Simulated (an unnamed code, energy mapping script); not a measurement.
# TiI2 in the CdI2 structure: exchange couplings from total energies

Wanted: the magnetic order of TiI2 in the CdI2 structure, its couplings and an estimate of its ordering temperature, by PBE+U (3 eV).

Method: PBE with U = 3 eV on Ti d, ortho-atomic projectors; plane waves, U on orthogonalised atomic orbitals unless named otherwise, collinear spin, no spin–orbit coupling, in the unnamed code.

Most raw output is cut from this account.

**1. Starting point**

It takes space group P-3m1 (No. 164, trigonal). The conventional cell has a = 4.215 Å, b = 4.215 Å, c = 6.684 Å, α = 90.00°, β = 90.00°, γ = 120.00°. Ti has 6 I at 2.94 Å nearest. Nearest to I lie 3 Ti at 2.94 Å. CdI2 prototype, lattice guessed from radii. Farther neighbours and most contacts between anions are not listed.

This cell was built for the study (CdI2 prototype, lattice guessed from radii), not taken from an experiment; the compound need not form in this structure.

The cell was relaxed beforehand in the unnamed code under PBE with U = 3 eV on Ti d, ortho-atomic projectors, D3(BJ) dispersion, from parallel moments.

A Hubbard U penalises fractional filling of the shell. It raises the cost of virtual hops to the neighbours, so couplings that rest on such hops usually weaken.

**2. Which atoms carry moments**

One run in the crystal's own cell, under PBE with U = 2.7 eV on Ti d, ortho-atomic projectors, shows which elements keep a moment. Transition or f elements with 0.3 μB or more enter the spin model; moments induced on other atoms do not.

File input.yaml:

```yaml
crystal:
  lattice:
    - [4.214663936, 0.0, 0.0]
    - [-2.107331968, 3.650006037, 0.0]
    - [0.0, 0.0, 6.684390875]
  atoms:
    - { symbol: Ti, position: [0.0, 0.0, 0.0], spin: 1.0 }
    - { symbol: I, position: [0.333333333, 0.666666667, 0.247926619] }
    - { symbol: I, position: [0.666666667, 0.333333333, 0.752073381] }
magnetization:
  spin_polarized: true
kpoints:
  mp_grid: { grid: [7, 7, 4] }
hamiltonian:
  xc: pbe
  hubbard:
    sites: [{ species: Ti, l: d, u_eff: 2.7 }]
    projectors: ortho-atomic
scf:
  occupations: { method: fermi_dirac, width: 0.05 }
output:
  eigenvalues: true
```

The run is started by

```bash
$ dft run input.yaml --threads 4 --pin off --max-ram 8192MiB --backend cpu --events-out ev --progress --plain --runs-dir out
```

It took 23 s on 4 threads of Arm Neoverse V1, shared host; peak memory 1.1 GiB.

Spin moment in the sphere by atom:

| atom | spin moment in the sphere (μB) |
| --- | --- |
| Ti1 | 1.71 |
| I2 | -0.02 |
| I3 | -0.02 |

The run ends ferromagnetic; Ti carries the moments.

**3. Seed run in the crystal's own cell**

A corrected shell can settle in several orbital fillings. One parallel run, with an occupation width a fifth wider than the orders use, therefore is to supply the occupation matrices. All orders start from them.

input.yaml, as its differences from that of step 2:

```diff
@@ -16,6 +16,6 @@
   hubbard:
-    sites: [{ species: Ti, l: d, u_eff: 2.7 }]
+    sites: [{ species: Ti, l: d, u_eff: 3.0 }]
     projectors: ortho-atomic
 scf:
-  occupations: { method: fermi_dirac, width: 0.05 }
+  occupations: { method: fermi_dirac, width: 0.06 }
 output:
```

Wall time 21 s (4 threads); peak memory 1.1 GiB.

Read from the output:

| Item | Value |
| --- | --- |
| final state | ferromagnetic |
| electrons in the corrected shells | 2.676 e |
| largest moment | 1.716 μB |

**4. Order 1: parallel, cell A of 6 atoms**

Each cell gets its own parallel run on the same mesh, so that most of the mesh error cancels in the differences.

File input.yaml:

```yaml
crystal:
  lattice:
    - [-4.214663936, 0.0, 0.0]
    - [0.0, 0.0, -6.684390875]
    - [0.0, -7.300012074, 0.0]
  atoms:
    - { symbol: Ti, position: [0.5, 0.0, 0.5], spin: 1.0 }
    - { symbol: Ti, position: [0.0, 0.0, 0.0], spin: 1.0 }
    - { symbol: I, position: [0.500000001, 0.752073381, 0.166666666] }
    - { symbol: I, position: [0.0, 0.752073381, 0.666666666] }
    - { symbol: I, position: [0.0, 0.247926619, 0.333333334] }
    - { symbol: I, position: [0.499999999, 0.247926619, 0.833333334] }
magnetization:
  spin_polarized: true
kpoints:
  mp_grid: { grid: [6, 4, 4] }
hamiltonian:
  xc: pbe
  hubbard:
    sites:
      - { species: Ti, l: d, u_eff: 3.0 }
      - { site: 0, l: d, u_eff: 3.0, starting_ns: [{ spin: up, occupation_matrix: ti1_major }, { spin: down, occupation_matrix: ti1_minor }] }
      - { site: 1, l: d, u_eff: 3.0, starting_ns: [{ spin: up, occupation_matrix: ti1_major }, { spin: down, occupation_matrix: ti1_minor }] }
    projectors: ortho-atomic
    occupation_matrices:
      ti1_major:
        matrix:
          - [0.045, 0.0, 0.0, 0.0, 0.0]
          - [0.0, 0.568, 0.0, 0.0, -0.412]
          - [0.0, 0.0, 0.568, -0.412, 0.0]
          - [0.0, 0.0, -0.412, 0.577, 0.0]
          - [0.0, -0.412, 0.0, 0.0, 0.577]
      ti1_minor:
        matrix:
          - [0.031, 0.0, 0.0, 0.0, 0.0]
          - [0.0, 0.092, 0.0, 0.0, 0.048]
          - [0.0, 0.0, 0.092, 0.048, 0.0]
          - [0.0, 0.0, 0.048, 0.063, 0.0]
          - [0.0, 0.048, 0.0, 0.0, 0.063]
scf:
  occupations: { method: fermi_dirac, width: 0.05 }
output:
  eigenvalues: true
  write_density: true
  write_potential: true
  elf: true
  volumetric_format: npy
```

It took 27 s on 4 threads; peak memory 1.1 GiB; 1.7 min of CPU time.

Spin moment in the sphere by atom:

| atom | spin moment in the sphere (μB) |
| --- | --- |
| Ti1 | 1.72 |
| Ti2 | 1.72 |
| I3 | -0.02 |
| I4 | -0.02 |
| I5 | -0.02 |
| I6 | -0.02 |

The run ends ferromagnetic.

Spin density in the bc plane at fractional x = 0.000, with atoms of Ti and I within 0.2 Å of it.

Values in e/Å³, 11 rows by 16 columns, each cell a mean:
```
0.9 0.5 0.1 0.0 0.0 0.0 0.0 0.0 0.0 0.0 0.0 0.0 0.0 0.0 0.0 0.4
0.1 0.1 0.1 0.0 0.0 0.0 0.0 0.0 0.0 0.0 0.0 0.0 0.0 0.0 0.0 0.0
0.0 0.0 0.0 0.0 0.0 0.0 0.0 0.0 0.0 0.0 0.0 0.0 0.0 0.0 0.0 0.0
0.0 0.0 0.0 0.0 0.0 0.0 0.0 0.0 0.0 0.0 0.0 0.0 0.0 0.0 0.0 0.0
0.0 0.0 0.0 0.0 0.0 0.0 0.0 0.0 0.0 0.0 0.0 0.0 0.0 0.0 0.0 0.0
0.0 0.0 0.0 0.0 0.0 0.0 0.0 0.0 0.0 0.0 0.0 0.0 0.0 0.0 0.0 0.0
0.0 0.0 0.0 0.0 0.0 0.0 0.0 0.0 0.0 0.0 0.0 0.0 0.0 0.0 0.0 0.0
0.0 0.0 0.0 0.0 0.0 0.0 0.0 0.0 0.0 0.0 0.0 0.0 0.0 0.0 0.0 0.0
0.0 0.0 0.0 0.0 0.0 0.0 0.0 0.0 0.0 0.0 0.0 0.0 0.0 0.0 0.0 0.0
0.1 0.0 0.0 0.0 0.0 0.0 0.0 0.0 0.0 0.0 0.0 0.0 0.0 0.0 0.1 0.3
1.0 0.2 0.0 0.0 0.0 0.0 0.0 0.0 0.0 0.0 0.0 0.0 0.0 0.0 0.1 0.9
```
Columns run along b (6.7 Å), rows up along c (7.3 Å). Atoms in or near the plane, at fractional coordinates: Ti at (0.00, 0.00), I at (0.75, 0.67), I at (0.25, 0.33).

ELF in the bc plane at fractional x = 0.000, with atoms of Ti and I within 0.2 Å of it. It is the smooth field of the valence electrons, not physical close to the nuclei.

Ten even steps from '_' (0.00) to '@' (0.78), each cell a mean:
```
==%%==__________________________..++++
%%@@++....____________..--====--..::==
--==--....__________..++##%%@@%%++....
........____________==%%@@@@@@@@@@##::
::..______________::##@@%%##**##%%@@##
--________________--@@@@%%==----**%%%%
==..______________==@@@@##--++::++##%%
--________________--@@@@%%++--==##%%##
....::--==++==::__..**@@@@%%####%%%%**
..--**%%%%%%%%**::__::**@@@@%%%%%%**--
::**%%%%%%%%%%@@##::__::++####**++::..
==%%%%##++++##@@@@++____..::::::..__..
**%%##==----++%%@@##..______________..
**%%##==----++%%@@%%..______________..
++%%%%##++++##@@@@**..______________..
::##@@@@%%%%%%@@%%--____________......
..::**@@@@@@@@%%++..__________..::--::
==....--**##**==..__________....::**##
****::__..::..__________________::%%@@
..**==__________________________..**--
```
Columns run along b (6.7 Å), rows up along c (7.3 Å). Atoms in or near the plane, at fractional coordinates: Ti at (0.00, 0.00), I at (0.75, 0.67), I at (0.25, 0.33).

**5. Compensated +− start in cell A (6 atoms)**

This order reverses 4 of the 6 neighbours at 4.21 Å, 0 of the 2 neighbours at 6.68 Å and 4 of the 6 neighbours at 7.30 Å, counted for an average magnetic atom.

input.yaml, as its differences from that of step 4:

```diff
@@ -7,3 +7,3 @@
     - { symbol: Ti, position: [0.5, 0.0, 0.5], spin: 1.0 }
-    - { symbol: Ti, position: [0.0, 0.0, 0.0], spin: 1.0 }
+    - { symbol: Ti, position: [0.0, 0.0, 0.0], spin: -1.0 }
     - { symbol: I, position: [0.500000001, 0.752073381, 0.166666666] }
@@ -22,3 +22,3 @@
       - { site: 0, l: d, u_eff: 3.0, starting_ns: [{ spin: up, occupation_matrix: ti1_major }, { spin: down, occupation_matrix: ti1_minor }] }
-      - { site: 1, l: d, u_eff: 3.0, starting_ns: [{ spin: up, occupation_matrix: ti1_major }, { spin: down, occupation_matrix: ti1_minor }] }
+      - { site: 1, l: d, u_eff: 3.0, starting_ns: [{ spin: up, occupation_matrix: ti1_minor }, { spin: down, occupation_matrix: ti1_major }] }
     projectors: ortho-atomic
```

It took 22 s on 4 threads; peak memory 1.1 GiB; 85 s of CPU time.

Spin moment in the sphere by atom:

| atom | spin moment in the sphere (μB) |
| --- | --- |
| Ti1 | 1.69 |
| Ti2 | -1.69 |
| I3 | 0.01 |
| I4 | -0.01 |
| I5 | -0.01 |
| I6 | 0.01 |

The run ends antiferromagnetic, 9.14 meV a magnetic atom below the parallel order of its cell.

Spin density in the bc plane at fractional x = 0.000, with atoms of Ti and I within 0.2 Å of it.

Ten even steps from '_' (-1.3 e/Å³) to '@' (0.0 e/Å³), each cell a mean:
```
..++@@@@@@@@@@@@@@@@@@@@@@@@@@@@@@%%==
++++%%@@@@@@@@@@@@@@@@@@@@@@@@@@@@@@@@
%%%%@@@@@@@@@@@@@@@@@@@@@@@@@@@@@@@@@@
@@@@@@@@@@@@@@@@@@@@@@@@@@@@@@@@@@@@@@
@@@@@@@@@@@@@@@@@@@@@@@@@@@@@@@@@@@@@@
@@@@@@@@@@@@@@@@@@@@@@@@@@@@@@@@@@@@@@
@@@@@@@@@@@@@@@@@@@@@@@@@@@@@@@@@@@@@@
@@@@@@@@@@@@@@@@@@@@@@@@@@@@@@@@@@@@@@
@@@@@@@@@@@@@@@@@@@@@@@@@@@@@@@@@@@@@@
@@@@@@@@@@@@@@@@@@@@@@@@@@@@@@@@@@@@@@
@@@@@@@@@@@@@@@@@@@@@@@@@@@@@@@@@@@@@@
@@@@@@@@@@@@@@@@@@@@@@@@@@@@@@@@@@@@@@
@@@@@@@@@@@@@@@@@@@@@@@@@@@@@@@@@@@@@@
@@@@@@@@@@@@@@@@@@@@@@@@@@@@@@@@@@@@@@
@@@@@@@@@@@@@@@@@@@@@@@@@@@@@@@@@@@@@@
@@@@@@@@@@@@@@@@@@@@@@@@@@@@@@@@@@@@@@
@@@@@@@@@@@@@@@@@@@@@@@@@@@@@@@@@@@@@@
%%@@@@@@@@@@@@@@@@@@@@@@@@@@@@@@@@%%**
==%%@@@@@@@@@@@@@@@@@@@@@@@@@@@@@@##::
__**@@@@@@@@@@@@@@@@@@@@@@@@@@@@@@@@::
```
Columns run along b (6.7 Å), rows up along c (7.3 Å). Atoms in or near the plane, at fractional coordinates: Ti at (0.00, 0.00), I at (0.75, 0.67), I at (0.25, 0.33).

ELF in the bc plane at fractional x = 0.000, with atoms of Ti and I within 0.2 Å of it. It is the smooth field of the valence electrons, not physical close to the nuclei.

Values, 11 rows by 16 columns, each cell a mean:
```
0.51 0.66 0.17 0.04 0.05 0.03 0.02 0.01 0.01 0.04 0.11 0.17 0.16 0.08 0.27 0.43
0.27 0.34 0.18 0.10 0.07 0.04 0.02 0.01 0.11 0.43 0.64 0.70 0.71 0.61 0.33 0.13
0.19 0.09 0.07 0.05 0.04 0.02 0.01 0.05 0.44 0.75 0.70 0.56 0.50 0.61 0.70 0.55
0.28 0.06 0.02 0.02 0.02 0.01 0.01 0.11 0.64 0.76 0.60 0.29 0.29 0.36 0.60 0.65
0.18 0.09 0.17 0.26 0.28 0.23 0.10 0.05 0.39 0.74 0.69 0.54 0.47 0.56 0.66 0.55
0.17 0.45 0.63 0.65 0.67 0.70 0.62 0.26 0.07 0.30 0.58 0.64 0.63 0.59 0.43 0.19
0.44 0.67 0.57 0.39 0.37 0.56 0.73 0.71 0.22 0.03 0.06 0.12 0.13 0.10 0.06 0.11
0.50 0.66 0.52 0.29 0.31 0.47 0.71 0.76 0.32 0.03 0.01 0.02 0.02 0.02 0.04 0.13
0.26 0.60 0.71 0.65 0.63 0.69 0.75 0.56 0.11 0.02 0.02 0.04 0.06 0.08 0.12 0.13
0.27 0.15 0.30 0.54 0.61 0.54 0.39 0.13 0.02 0.01 0.03 0.06 0.08 0.12 0.35 0.53
0.27 0.49 0.13 0.05 0.08 0.06 0.03 0.01 0.00 0.01 0.02 0.04 0.04 0.04 0.43 0.51
```
Columns run along b (6.7 Å), rows up along c (7.3 Å). Atoms in or near the plane, at fractional coordinates: Ti at (0.00, 0.00), I at (0.75, 0.67), I at (0.25, 0.33).

**6. Another try at this order**

The input is changed once more, to see how this run answers a poor choice.

input.yaml, as its differences from that of step 5:

```diff
@@ -41,7 +41,4 @@
   occupations: { method: fermi_dirac, width: 0.05 }
+  max_iter: 2.5
 output:
   eigenvalues: true
-  write_density: true
-  write_potential: true
-  elf: true
-  volumetric_format: npy
```

The job ended after 0.03 s (4 threads; peak memory 0.024 GiB).

The input was rejected at the start.

The program's message: “Error: YAML parse error: error: line 42 column 13: invalid u64”

The change that led to it: scf.max_iter = 2.5.

**7. Run 3 (parallel; cell B, 6 atoms)**

A new cell needs its own zero of energy.

This run holds the same structure in another cell (b 6.684 → 7.300 Å, c 7.300 → 7.902 Å, α 90.0 → 117.5°, β 90.0 → 105.5°).

File input.yaml:

```yaml
crystal:
  lattice:
    - [-4.214663936, 0.0, 0.0]
    - [0.0, 7.300012074, 0.0]
    - [2.107331968, -3.650006037, -6.684390875]
  atoms:
    - { symbol: Ti, position: [0.0, 0.0, 0.0], spin: 1.0 }
    - { symbol: Ti, position: [0.5, 0.5, 0.0], spin: 1.0 }
    - { symbol: I, position: [0.876036691, 0.209370024, 0.752073381] }
    - { symbol: I, position: [0.376036691, 0.709370024, 0.752073381] }
    - { symbol: I, position: [0.123963309, 0.790629976, 0.247926619] }
    - { symbol: I, position: [0.623963309, 0.290629976, 0.247926619] }
magnetization:
  spin_polarized: true
kpoints:
  mp_grid: { grid: [7, 4, 7] }
hamiltonian:
  xc: pbe
  hubbard:
    sites:
      - { species: Ti, l: d, u_eff: 3.0 }
      - { site: 0, l: d, u_eff: 3.0, starting_ns: [{ spin: up, occupation_matrix: ti1_major }, { spin: down, occupation_matrix: ti1_minor }] }
      - { site: 1, l: d, u_eff: 3.0, starting_ns: [{ spin: up, occupation_matrix: ti1_major }, { spin: down, occupation_matrix: ti1_minor }] }
    projectors: ortho-atomic
    occupation_matrices:
      ti1_major:
        matrix:
          - [0.045, 0.0, 0.0, 0.0, 0.0]
          - [0.0, 0.568, 0.0, 0.0, -0.412]
          - [0.0, 0.0, 0.568, -0.412, 0.0]
          - [0.0, 0.0, -0.412, 0.577, 0.0]
          - [0.0, -0.412, 0.0, 0.0, 0.577]
      ti1_minor:
        matrix:
          - [0.031, 0.0, 0.0, 0.0, 0.0]
          - [0.0, 0.092, 0.0, 0.0, 0.048]
          - [0.0, 0.0, 0.092, 0.048, 0.0]
          - [0.0, 0.0, 0.048, 0.063, 0.0]
          - [0.0, 0.048, 0.0, 0.0, 0.063]
scf:
  occupations: { method: fermi_dirac, width: 0.05 }
output:
  eigenvalues: true
```

It took 38 s on 4 threads; peak memory 1.4 GiB.

The run ends ferromagnetic. For each magnetic atom its energy differs from the parallel run of the first cell by -0.08 meV, an error that one common reference would have brought in.

**8. Run 4 (compensated +−; cell B, 6 atoms)**

This order reverses 4 of the 6 neighbours at 4.21 Å, 2 of the 2 neighbours at 6.68 Å and 4 of the 6 neighbours at 7.30 Å, counted for an average magnetic atom.

input.yaml, as its differences from that of step 7:

```diff
@@ -7,3 +7,3 @@
     - { symbol: Ti, position: [0.0, 0.0, 0.0], spin: 1.0 }
-    - { symbol: Ti, position: [0.5, 0.5, 0.0], spin: 1.0 }
+    - { symbol: Ti, position: [0.5, 0.5, 0.0], spin: -1.0 }
     - { symbol: I, position: [0.876036691, 0.209370024, 0.752073381] }
@@ -22,3 +22,3 @@
       - { site: 0, l: d, u_eff: 3.0, starting_ns: [{ spin: up, occupation_matrix: ti1_major }, { spin: down, occupation_matrix: ti1_minor }] }
-      - { site: 1, l: d, u_eff: 3.0, starting_ns: [{ spin: up, occupation_matrix: ti1_major }, { spin: down, occupation_matrix: ti1_minor }] }
+      - { site: 1, l: d, u_eff: 3.0, starting_ns: [{ spin: up, occupation_matrix: ti1_minor }, { spin: down, occupation_matrix: ti1_major }] }
     projectors: ortho-atomic
```

The job ended after 31 s (4 threads; peak memory 1.4 GiB).

The run ends antiferromagnetic, 9.14 meV a magnetic atom below the parallel order of its cell.

**9. Run 5 (parallel; cell C, 9 atoms)**

File input.yaml:

```yaml
crystal:
  lattice:
    - [0.0, 0.0, -6.684390875]
    - [0.0, 7.300012074, 0.0]
    - [6.321995904, -3.650006037, 0.0]
  atoms:
    - { symbol: Ti, position: [0.0, 0.0, 0.0], spin: 1.0 }
    - { symbol: Ti, position: [0.0, 0.333333333, 0.666666667], spin: 1.0 }
    - { symbol: Ti, position: [0.0, 0.666666667, 0.333333333], spin: 1.0 }
    - { symbol: I, position: [0.752073381, 0.333333333, 0.0] }
    - { symbol: I, position: [0.752073381, 0.666666667, 0.666666666] }
    - { symbol: I, position: [0.752073381, 0.0, 0.333333333] }
    - { symbol: I, position: [0.247926619, 0.333333333, 0.333333334] }
    - { symbol: I, position: [0.247926619, 0.666666667, 0.0] }
    - { symbol: I, position: [0.247926619, 0.0, 0.666666667] }
magnetization:
  spin_polarized: true
kpoints:
  mp_grid: { grid: [4, 4, 4] }
hamiltonian:
  xc: pbe
  hubbard:
    sites:
      - { species: Ti, l: d, u_eff: 3.0 }
      - { site: 0, l: d, u_eff: 3.0, starting_ns: [{ spin: up, occupation_matrix: ti1_major }, { spin: down, occupation_matrix: ti1_minor }] }
      - { site: 1, l: d, u_eff: 3.0, starting_ns: [{ spin: up, occupation_matrix: ti1_major }, { spin: down, occupation_matrix: ti1_minor }] }
      - { site: 2, l: d, u_eff: 3.0, starting_ns: [{ spin: up, occupation_matrix: ti1_major }, { spin: down, occupation_matrix: ti1_minor }] }
    projectors: ortho-atomic
    occupation_matrices:
      ti1_major:
        matrix:
          - [0.045, 0.0, 0.0, 0.0, 0.0]
          - [0.0, 0.568, 0.0, 0.0, -0.412]
          - [0.0, 0.0, 0.568, -0.412, 0.0]
          - [0.0, 0.0, -0.412, 0.577, 0.0]
          - [0.0, -0.412, 0.0, 0.0, 0.577]
      ti1_minor:
        matrix:
          - [0.031, 0.0, 0.0, 0.0, 0.0]
          - [0.0, 0.092, 0.0, 0.0, 0.048]
          - [0.0, 0.0, 0.092, 0.048, 0.0]
          - [0.0, 0.0, 0.048, 0.063, 0.0]
          - [0.0, 0.048, 0.0, 0.0, 0.063]
scf:
  occupations: { method: fermi_dirac, width: 0.05 }
output:
  eigenvalues: true
```

It took 18 s on 4 threads; peak memory 1.3 GiB; 70 s of CPU time.

The run ends ferromagnetic. For each magnetic atom its energy differs from the parallel run of the first cell by -0.07 meV, an error that one common reference would have brought in.

**10. Order 6: uncompensated ++−, cell C of 9 atoms**

This order reverses 4 of the 6 neighbours at 4.21 Å, 0 of the 2 neighbours at 6.68 Å and 0 of the 6 neighbours at 7.30 Å, counted for an average magnetic atom.

input.yaml, as its differences from that of step 9:

```diff
@@ -8,3 +8,3 @@
     - { symbol: Ti, position: [0.0, 0.333333333, 0.666666667], spin: 1.0 }
-    - { symbol: Ti, position: [0.0, 0.666666667, 0.333333333], spin: 1.0 }
+    - { symbol: Ti, position: [0.0, 0.666666667, 0.333333333], spin: -1.0 }
     - { symbol: I, position: [0.752073381, 0.333333333, 0.0] }
@@ -26,3 +26,3 @@
       - { site: 1, l: d, u_eff: 3.0, starting_ns: [{ spin: up, occupation_matrix: ti1_major }, { spin: down, occupation_matrix: ti1_minor }] }
-      - { site: 2, l: d, u_eff: 3.0, starting_ns: [{ spin: up, occupation_matrix: ti1_major }, { spin: down, occupation_matrix: ti1_minor }] }
+      - { site: 2, l: d, u_eff: 3.0, starting_ns: [{ spin: up, occupation_matrix: ti1_minor }, { spin: down, occupation_matrix: ti1_major }] }
     projectors: ortho-atomic
```

It took 19 s on 4 threads; peak memory 1.3 GiB.

The run ends ferrimagnetic, 7.65 meV a magnetic atom below the parallel order of its cell.

[end of part 1 of 2]

[Logs and program files are shortened in this print: banners, set-up blocks, solver, clock and traceback lines can be left out without a mark of their own.]

[Logs are printed without paths, hosts, clocks, repeated set-up lines and the standing remarks that a program may print on its own settings, such as how far it seeks lower states.]

[Hosts, paths, dates, database ids (printed as entryN), source tags and the programs' standing remarks are cut or masked in the printed files.]

[Where a cell is said to come from a database of computed structures, the database is the Materials Project.]
